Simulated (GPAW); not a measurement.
Two runs on TiO2 (2H monolayer).

The cell holds 3 atoms: 1 Ti and 2 O. Its edges and angles: a = 2.879 Å, b = 2.879 Å, c = 13.800 Å, α = 90.0°, β = 90.0°, γ = 120.0°. Vacuum lies along c.

```
Ti O
1.0
     2.87931    0.00000    0.00000
    -1.43965    2.49355    0.00000
     0.00000    0.00000   13.80000
Ti O
1 2
Direct
  0.33333 0.66667 0.50000
  0.66667 0.33333 0.58182
  0.66667 0.33333 0.41818
```

The structure was relaxed with PBE. The runs that relaxed it are not among those shown.

The first (GPAW, one-shot HSE06 on PBE, PAW, 12×12×1 mesh, static) moved the gap on the mesh from 1.24 eV to 3.48 eV.

Question: What gap does the second give (GPAW, one-shot Hartree-Fock on PBE, PAW, 12×12×1 mesh, static)?

13.57 eV, that is +10.08 eV from the first. Without screening, exchange opens the gap far too much.

Measured cost of this study's runs, whether or not they are used above (GPAW, TiO2, 3 atoms, k-mesh 12×12×1, cutoff 600 eV), all on 4 MPI ranks of Arm Neoverse V2, shared host:

| run | level | wall time |
| --- | --- | --- |
| SCF | PBE | 9.1 s |
| hybrid levels | HSE06 on PBE | 6.8 s |
| hybrid levels | Hartree-Fock on PBE | 8.4 s |

Each time is that of one step. Some steps read the files of earlier runs, which need not all be listed here.

[Paths, hosts, dates, memory and timing lines, banners, echoed tables and standing remarks are left out of the program output.]

[Logs are printed without paths, hosts, clocks, repeated set-up lines and the standing remarks that a program may print on its own settings, such as how far it seeks lower states.]

[Runs of the session that timed out or met a known fault of the program may be left out.]

[Hosts, paths, dates, database ids (printed as entryN), source tags and the programs' standing remarks are cut or masked in the printed files.]
